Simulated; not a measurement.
The system is Ir-Rh-Ir stack of (111) layers.

The cell holds 3 atoms: 2 Ir and 1 Rh. Its edges and angles: a = 2.645 Å, b = 2.645 Å, c = 32.576 Å, α = 90.0°, β = 90.0°, γ = 120.0°. Vacuum lies along c.

```xyz
3
Lattice="2.6449 0.0000 0.0000 -1.3224 2.2905 0.0000 0.0000 0.0000 32.5757" Properties=species:S:1:pos:R:3
Ir    0.0000    0.0000    5.5249
Rh    0.0000    1.5270    7.6939
Ir    1.3224    0.7635    9.8630
```

Method: DFT PBEsol, scalar-relativistic, plane waves, PAW; PAW set soft_1. Settings: cutoff 420 eV, 12×12×1 k-mesh, Methfessel-Paxton occupations, smearing width 0.2 eV, 24×24×1 scattering mesh, 3×3×1 q-mesh, PAW set soft 1. Values taken over the cell's volume include its vacuum. No spin–orbit coupling, which matters for Ir. The structure is a hand-built model.

Q: Give the Eliashberg function α²F against phonon energy at this level of theory.

λ = 2∫α²F(ω)/ω dω weights soft modes most: the lower half of the spectrum holds 45 % of the area but 59 % of λ. Twice the integral of α²F/ω over this curve gives λ = 0.54, half of it from below 15.5 meV. The most distinct maxima of the Eliashberg function α²F (α²F) lie at 10.4, 13.6, 14.7, 16.6 and 18.2 meV, the highest at 14.7 meV.

The Eliashberg function α²F has structure finer than the step of the table below, so its rows give means over 1 meV, whole bins alone (the curve runs from 0.135 to 34.4 meV). Peaks (meV: height): α²F 10.4: 0.586, 13.6: 0.451, 14.7: 0.614, 16.6: 0.344, 18.2: 0.523, 21.5: 0.344, 24.7: 0.325; α²F tr 10.4: 0.693, 14.7: 0.726, 16.6: 0.539, 18.2: 0.606, 21.5: 0.500, 24.7: 0.338, 26.9: 0.313.

Table of Eliashberg function α²F by phonon energy; means over each step:

```
phonon energy (meV)      α²F   α²F tr
                  1   8.5e-5   1.5e-6
                  2   4.4e-4   1.8e-4
                  3  0.00112   4.3e-4
                  4  0.00197   8.5e-4
                  5  0.00310  0.00161
                  6  0.00443  0.00280
                  7  0.00702  0.00476
                  8   0.0168  0.00925
                  9   0.0215   0.0141
                 10    0.153    0.171
                 11    0.264    0.321
                 12    0.167    0.201
                 13    0.202    0.237
                 14    0.418    0.522
                 15    0.415    0.499
                 16    0.204    0.268
                 17    0.246    0.345
                 18    0.444    0.435
                 19    0.204    0.300
                 20   0.0851    0.135
                 21    0.177    0.250
                 22    0.149    0.218
                 23    0.107    0.128
                 24    0.180    0.197
                 25    0.195    0.201
                 26    0.190    0.222
                 27    0.237    0.243
                 28    0.108   0.0965
                 29   0.0546   0.0527
                 30   0.0398   0.0415
                 31   0.0478   0.0511
                 32   0.0940    0.101
                 33   0.0912   0.0976
```

Measured cost: 8.3 min on 4 threads of Arm Neoverse V2, shared host (DFPT phonons and electron-phonon coupling, PBEsol, Ir2Rh, 3 atoms, k-mesh 12×12×1, cutoff 420 eV, q-mesh 3×3×1, dense mesh 24×24×1).

[Logs are printed without paths, hosts, clocks, repeated set-up lines and the standing remarks that a program may print on its own settings, such as how far it seeks lower states.]

[Hosts, paths, dates, database ids (printed as entryN), source tags and the programs' standing remarks are cut or masked in the printed files.]
